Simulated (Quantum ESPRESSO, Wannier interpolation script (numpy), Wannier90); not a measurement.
# 1T CrI2 monolayer: intrinsic Hall effects, part 3 of 3

How large a transverse current does the Berry curvature of 1T CrI2 monolayer drive, and how does it follow the filling?

Quantum ESPRESSO and Wannier90; PBE with U = 3.5 eV on Cr, plane waves, spinors with spin–orbit coupling; Wannier interpolation.

So far. Step 3 (Relaxation): Over 13 geometries the lattice constant goes from 4.098 to 4.153 Å and the thickness between the outer atoms from 3.36 to 3.31 Å; the total force ends at 4.0e-4 eV/Å. Step 4 (The state with spin–orbit coupling): The run ends ferromagnetic, in the typed pattern.

### 11. Sums over the zone

Level of this step: Wannier interpolation of PBE+U plane-wave DFT on spinors with spin-orbit coupling, PseudoDojo norm-conserving fully relativistic potentials; rigid bands, intrinsic parts; majority spin along the axis (Wannier interpolation script (numpy)).

The Berry curvature peaks sharply where spin–orbit coupling splits states near the Fermi energy, so the sum is repeated on finer meshes, and a temperature smooths the occupation step.

A script takes Wannier90's subspace and gauge as they are, with no iterations of its own, and reads the exact spin matrices. Pairs of states closer than 0.02 eV are damped in the spin and orbital sums (the key broadening serves the optics alone). Meshes are rounded to multiples of the Wannier mesh, and the results are averaged over the point group, which imposes its zeros and equalities. The cell holds 16.2 Å along the normal, vacuum included. Logs give S/cm of that cell; tables and results give the sheet's conductance, and components with a current or field along the normal have no meaning. The axis is that of the majority spin, which the programs print as a positive magnetization.

Input file berry.in:

```
seed = w
model = wannier90
reduce_mesh = true
fermi_energy = -0.55360
temperature = 100
threads = 4
electrons = 20
moments = -0.000 0.000 3.935  0.000 -0.000 -0.110  0.000 -0.000 -0.110
meshes = 44 44 1  96 96 1  144 144 1
outer_window = -14.08 15.88
frozen_window = -14.08 2.45
broadening = 0.2
plane = -0.5 -0.5 -0.0  1 0 0  0 1 0
plane_points = 61
node_window = 0.2
node_mesh = 14
filled_bands = 20
```

Run with:

```sh
python berry.py berry.in
```

The program printed:

```text
Wannier interpolation of Berry-phase quantities

 bands 94, functions 28, k-points 16 (4 4 1), neighbours 8
 states in the outer window: 89 to 93; frozen: 21 to 23
 subspace: Omega_I = 33.2214 A^2 [...]; least singular value of the projections 3.43e-01; [...]; share on the trial orbitals 0.9612
 total spread 44.7748 A^2
   n      centre (A)                     spread (A^2)
   1    0.0000    0.0000    8.1050     3.2604
   2    0.0000    0.0000    8.1065     2.8169
   3    0.0000    0.0000    8.1050     0.7628
   4    0.0000    0.0000    8.1050     0.8166
   5    0.0000    0.0000    8.1050     0.7399
   6    0.0000    0.0000    8.1050     0.7823
[...]
sums are averaged over 12 operations of the point group (6 with time reversal)
 Fermi level of the model for 20 electrons at 100 K: -0.4502 eV (+103 meV from the typed one)
 model ready after 1 s

 anomalous Hall conductivity at the Fermi level (S/cm)
   mesh            T = 0: yz          zx          xy    |  T: yz          zx          xy       seconds   points summed
   44   44    1          0.0         0.0        -7.5  |         0.0         0.0        -4.6       0.8      1936
   96   96    1          0.0         0.0        -7.3  |         0.0         0.0        -4.8       0.5       976
  144  144    1          0.0         0.0        -6.5  |         0.0         0.0        -4.8       0.9      2032
 mesh 44 44 1: spin Hall z:xy x:yz y:zx       4.5       1.1      -2.7; orbital      65.0     -24.0     -28.2; Nernst   0.000   0.000  -0.113
 mesh 96 96 1: spin Hall z:xy x:yz y:zx       4.6       1.1      -2.7; orbital      64.9     -24.0     -28.2; Nernst   0.000   0.000  -0.117
 mesh 144 144 1: spin Hall z:xy x:yz y:zx       4.6       1.1      -2.7; orbital      64.9     -24.0     -28.2; Nernst   0.000   0.000  -0.116
 largest part removed by the averaging on the shifted mesh 44 44 1 (noise of model and mesh): ahc 0, shc 0, ohc 0

 at the Fermi level, T = 100 K: states below 20.000, density of states 0.638 /eV a cell
 anomalous Nernst conductivity yz zx xy (A/(m K)):     0.000     0.000    -0.116
 plasma energies xx yy zz (eV):    0.330    0.330    0.000
 spin moment of the model (muB):    0.000    0.000    4.010
 orbital moment about the atoms (muB):   0.0000   0.0000  -0.0364
 spin Hall conductivity ((hbar/e) S/cm); rows current, columns field
   x         1.8        0.0        0.0
             0.0       -1.8        1.1
             0.0        2.7        0.0
   y         0.0       -1.8       -1.1
            -1.8        0.0        0.0
            -2.7        0.0        0.0
   z         0.0        4.6        0.0
            -4.6        0.0        0.0
             0.0        0.0        0.0
 orbital (atom-centred) Hall conductivity ((hbar/e) S/cm); rows current, columns field
   x       -15.4        0.0        0.0
             0.0       15.4      -24.0
             0.0       28.2        0.0
   y         0.0       15.4       24.0
            15.4        0.0        0.0
           -28.2        0.0        0.0
   z         0.0       64.9        0.0
           -64.9        0.0        0.0
             0.0        0.0        0.0
[...]
curvature map on 61 x 61 points: largest |Omega| x y z (A^2)        1.6        1.9       15.4

 touching points of neighbouring bands within 0.2 eV: 0 found (0 s; the search isn't exhaustive)
    k (fractional)              lower band  E-EF (eV)  Chern number

 hybrid Wannier centres of the lowest 20 bands of the model
   normal  place   least direct gap (eV)   Chern number
   b3      0.0          0.108                  0

 done after 6 s
```

It took 6 s on 4 threads of Arm Neoverse V1, shared host; peak memory 0.14 GiB; 13 s of CPU time.

Counting electrons on the dense mesh moves the Fermi energy by +103 meV from the typed one; the mesh and smearing of the self-consistent run and the miss of the model all enter. All sums of the script use the moved value.

The model follows the run's bands within 1.5 eV of the Fermi energy to 18 meV r.m.s. and 75 meV at worst, inside the 50 and 400 meV that were set as limits.

On the meshes from coarse to fine the Hall conductance at 100 K reads -0.019, -0.020 and -0.020 e²/h. The value is small.

On the meshes from coarse to fine the spin Hall component z:xy at 100 K reads 0.019, 0.019 and 0.019 (hbar/e) e²/h. The value is small.

The hybrid Wannier centre by k along the second vector; 7 of 20 lines; values in fraction of the first vector:

```csv
k along the second vector,1,2,3,4,5,6,7
0.000,0,0,0.24,0.299,0.302,0.317,0.333
0.033,0,0.007,0.237,0.301,0.305,0.317,0.333
0.083,0,0.013,0.241,0.3,0.312,0.318,0.333
0.117,0,0.013,0.245,0.299,0.315,0.318,0.333
0.167,0,0.008,0.251,0.299,0.315,0.318,0.333
0.200,0,0.005,0.255,0.298,0.313,0.317,0.333
0.233,0,0.002,0.259,0.298,0.309,0.317,0.333
0.283,0,0,0.264,0.298,0.303,0.317,0.333
0.317,0,0,0.266,0.296,0.302,0.318,0.333
0.367,0,0,0.266,0.296,0.303,0.318,0.333
0.400,0,0,0.263,0.297,0.305,0.317,0.333
0.433,0,0,0.26,0.3,0.306,0.317,0.333
0.483,0,0,0.255,0.305,0.308,0.317,0.333
0.517,0,0.001,0.252,0.307,0.309,0.317,0.333
0.567,0,0.003,0.249,0.307,0.312,0.316,0.333
0.600,0,0.004,0.248,0.306,0.315,0.316,0.333
0.633,0.001,0.005,0.247,0.305,0.316,0.317,0.333
0.683,0.001,0.004,0.248,0.304,0.316,0.319,0.333
0.717,0.001,0.003,0.25,0.303,0.315,0.319,0.333
0.767,0.001,0.001,0.254,0.303,0.315,0.317,0.333
0.800,0.001,0.001,0.258,0.303,0.311,0.316,0.333
0.833,0,0.001,0.262,0.302,0.305,0.315,0.333
0.883,0,0.001,0.268,0.289,0.303,0.316,0.333
0.917,0,0.001,0.265,0.285,0.303,0.316,0.333
0.967,0,0,0.249,0.293,0.302,0.317,0.333
1.000,0,0,0.24,0.299,0.302,0.317,0.333
```

The flow of the hybrid Wannier centres of the lowest 20 bands gives Chern number 0; the Fermi energy cuts bands, so no quantised response follows.

T = 100 K, mesh [144, 144, 1]. The anomalous Hall conductivity, xy by shift of the Fermi energy, zero at the neutral filling:

```csv
shift of the Fermi energy (eV),"anomalous Hall conductivity, xy (e²/h)"
-1.50,0.25
-1.40,-0.122
-1.35,-0.206
-1.25,-0.106
-1.20,-0.048
-1.10,0
-1.00,0
-0.95,0
-0.85,-0.026
-0.75,-0.017
-0.70,-0.068
-0.60,-0.107
-0.55,-0.129
-0.45,-0.162
-0.35,-0.173
-0.30,-0.172
-0.20,-0.154
-0.10,-0.11
-0.05,-0.074
0.00,-0.02
0.05,0.155
0.10,0.241
0.20,0.026
0.30,0
0.35,0
0.45,0
0.55,0
0.60,0
0.70,0
0.75,0
0.85,0
0.95,0
1.00,0
1.10,0
1.20,0
1.25,0
1.35,0
1.40,0
1.50,0
```

T = 100 K, mesh [144, 144, 1]. Table of spin Hall conductivity, z:xy by shift of the Fermi energy, zero at the neutral filling:

```csv
shift of the Fermi energy (eV),"spin Hall conductivity, z:xy ((hbar/e) e²/h)"
-1.50,0.561
-1.40,0.441
-1.35,0.323
-1.25,0.093
-1.20,0.036
-1.10,0.007
-1.00,0.007
-0.95,0.007
-0.85,0.024
-0.75,0.02
-0.70,0.045
-0.60,0.066
-0.55,0.078
-0.45,0.095
-0.35,0.099
-0.30,0.097
-0.20,0.088
-0.10,0.065
-0.05,0.046
0.00,0.019
0.05,-0.068
0.10,-0.113
0.20,-0.01
0.30,-0.002
0.35,-0.002
0.45,-0.002
0.55,-0.002
0.60,-0.002
0.70,-0.002
0.75,-0.002
0.85,-0.002
0.95,-0.002
1.00,-0.002
1.10,-0.002
1.20,-0.002
1.25,-0.002
1.35,-0.002
1.40,-0.002
1.50,-0.002
```

Sign(Ω) log10(1 + |Ω|/Å²), Ω along z of the filled states over k along [1.0, 0.0, 0.0] and k along [0.0, 1.0, 0.0].

Ten even steps from '0' (-1.11) to '9' (0.81), each cell a mean:
```
654444454444456654444555444456
555444445544445554444566654444
444444456665444444444577775444
444444467887544444444577877644
444444457899765444444567787754
545566567899976556555556677665
445678877789987778876554555554
444678998777887789998654444444
444568999974333589998754444444
444446789983000047998764444454
554444567773016302677654444556
655444456776203610377765444455
454444467899740000389987644444
444444457899985333479999865444
444444456899987788777899876444
455555455678877789987778876544
566776655555655679998765665545
457787765444444567998754444444
446778775444444445788764444444
444577775444444444566654444444
444456665444455544445544444555
654444555444456654444454444456
```
Columns: k along [1.0, 0.0, 0.0] from -0.5 to 0.5; rows upwards: k along [0.0, 1.0, 0.0] from -0.5 to 0.5.

### 12. Spin Hall conductivity by postw90

postw90 gives one component by its own formula, as a check of size and sign.

Input file w.win:

```
(the same file with)
berry = true
berry_task = shc
shc_method = qiao
berry_kmesh = 44 44 1
shc_alpha = 1
shc_beta = 2
shc_gamma = 3
kubo_adpt_smr = false
kubo_smr_fixed_en_width = 0.02
fermi_energy_min = -1.5536
fermi_energy_max = 0.4464
fermi_energy_step = 0.1
```

Run with:

```sh
OMP_NUM_THREADS=1 mpirun -n 4 postw90.x w > shc.out
```

The program printed:

```text
[excerpt: banners, tables of k-points and intermediate centres left out]
                                    SYSTEM
                                    ------
                              Lattice Vectors (Ang)
                    a_1     4.153143   0.000000   0.000000
                    a_2    -2.076572   3.596728   0.000000
                    a_3     0.000000   0.000000  16.210000
                   Unit Cell Volume:     242.14055  (Ang^3)
                        Reciprocal-Space Vectors (Ang^-1)
                    b_1     1.512875   0.873459  -0.000000
                    b_2     0.000000   1.746917   0.000000
                    b_3     0.000000  -0.000000   0.387612
 *----------------------------------------------------------------------------*
 |   Site       Fractional Coordinate          Cartesian Coordinate (Ang)     |
 +----------------------------------------------------------------------------+
 | cr   1   0.00000   0.00000   0.50000   |    0.00000   0.00000   8.10500    |
 | i    1   0.33333   0.66667   0.60217   |   -0.00000   2.39782   9.76116    |
 | i    2   0.66667   0.33333   0.39783   |    2.07657   1.19891   6.44884    |
 *----------------------------------------------------------------------------*
 *-------------------------------- POSTW90 -----------------------------------*
 |  Number of Wannier Functions               :                28             |
 |  Number of electrons per state             :                 1             |
 |  Scissor shift applied to conduction bands :             0.000             |
 |  Number of valence bands                   :       not defined             |
 |  Fermi energy     :      21 steps from   -1.554 to    0.446 eV             |
 |  Output verbosity (1=low, 5=high)          :                 1             |
[... cut ...]
 | Completeness relation is fully satisfied [Eq. (B1), PRB 56, 12847 (1997)]  |
 +----------------------------------------------------------------------------+
 |                  b_k Vectors (Ang^-1) and Weights (Ang^2)                  |
 |                  ----------------------------------------                  |
 |            No.         b_k(x)      b_k(y)      b_k(z)        w_b           |
 |            ---        --------------------------------     --------        |
 +----------------------------------------------------------------------------+
 |                           b_k Directions (Ang^-1)                          |
 |                           -----------------------                          |
 |            No.           x           y           z                         |
 |            ---        --------------------------------                     |
 +----------------------------------------------------------------------------+
 Reading restart information from file w.chk :
 written on   at 01:57:45 ... done
 Reading overlaps from w.mmn in get_AA_R
 Computed and read Wannier centres different. This can happen for guiding_centres=T
 Reading spin matrices from w.spn in get_SS_R : Created
 Reading spin matrices from w.spn in get_SHC_R : Created
 Reading overlaps from w.mmn in get_SHC_R
 Properties calculated in module  b e r r y
   * Spin Hall Conductivity
     Qiao's SHC (Phys.Rev.B 98.214402)
     Fermi energy scan
 Calculation started
   k-points       wall      diff
 Interpolation grid: 44 44 1
 Using fixed smearing
       fixed smearing width    0.020 eV
 Output data files related to Spin Hall conductivity:
   * w-shc-fermiscan.dat
 All done: postw90 exiting
```

T = 0 K, mesh [44, 44, 1]. Spin Hall conductivity, z:xy against shift of the Fermi energy, zero at the Fermi energy typed for the model:

```csv
shift of the Fermi energy (eV),"spin Hall conductivity, z:xy ((hbar/e) e²/h)"
-1.000,0.004
-0.900,0.004
-0.800,0.004
-0.700,0.017
-0.600,0.046
-0.500,0.064
-0.400,0.087
-0.300,0.096
-0.200,0.096
-0.100,0.086
0.000,0.061
0.100,0.022
0.200,-0.122
0.300,-0.014
0.400,-0.005
0.500,-0.005
0.600,-0.005
0.700,-0.005
0.800,-0.005
0.900,-0.005
1.000,-0.005
```

The scan is centred on the Fermi energy typed for the model. At zero temperature and on this coarse mesh it is a rough check: at zero shift it gives 0.061 against 0.019 from the script's dense sum, whose Fermi energy is moved by +103 meV.

### 13. Outcome

| Quantity | Value |
| --- | --- |
| state | ferromagnetic |
| anomalous Hall conductivity at 100 K, σ_xy | -0.02 e²/h |
| anomalous Nernst conductivity at 100 K | -0.19 nA/K, in doubt |
| spin Hall conductivity z:xy (spin:current,field) at 100 K | 0.019 (hbar/e) e²/h |
| Wannier functions | 28, miss along the path 18 meV r.m.s. near the Fermi energy |
| index from the hybrid centres | Chern number 0 |

In words: At 100 K the intrinsic Hall conductivity of the sheet is -0.02 e²/h. The spin Hall conductivity z:xy is 0.019 (hbar/e) e²/h. The flow of the hybrid Wannier centres of the lowest 20 bands gives Chern number 0; the Fermi energy cuts bands, so no quantised response follows. In doubt: the Nernst value (not checked against a second model). A shift of the Fermi energy by ±0.1 eV moves the largest component between -0.11 and 0.241 e²/h, so doping, disorder or another functional can change it much. The curvature on the map reaches about 15 Å². In the results only the spin Hall component with the spin along the moments is given; where spin–orbit splittings are small, it also hangs on the damping of close pairs (0.02 eV here). Only the intrinsic part is computed; wherever there are carriers, scattering adds side-jump and skew parts of either sign. The typed magnetic state was kept; it was not shown to be the lowest, and a real sample may order otherwise.

[Logs and program files are shortened in this print: banners, set-up blocks, solver, clock and traceback lines can be left out without a mark of their own.]

[Logs are printed without paths, hosts, clocks, repeated set-up lines and the standing remarks that a program may print on its own settings, such as how far it seeks lower states.]

[Hosts, paths, dates, database ids (printed as entryN), source tags and the programs' standing remarks are cut or masked in the printed files.]

[Where a cell is said to come from a database of computed structures, the database is the Materials Project.]

[Lattice constants of own cells that a recipe calls measured were typed without a cited source.]

[This study's Quantum ESPRESSO runs used version 7.5.]
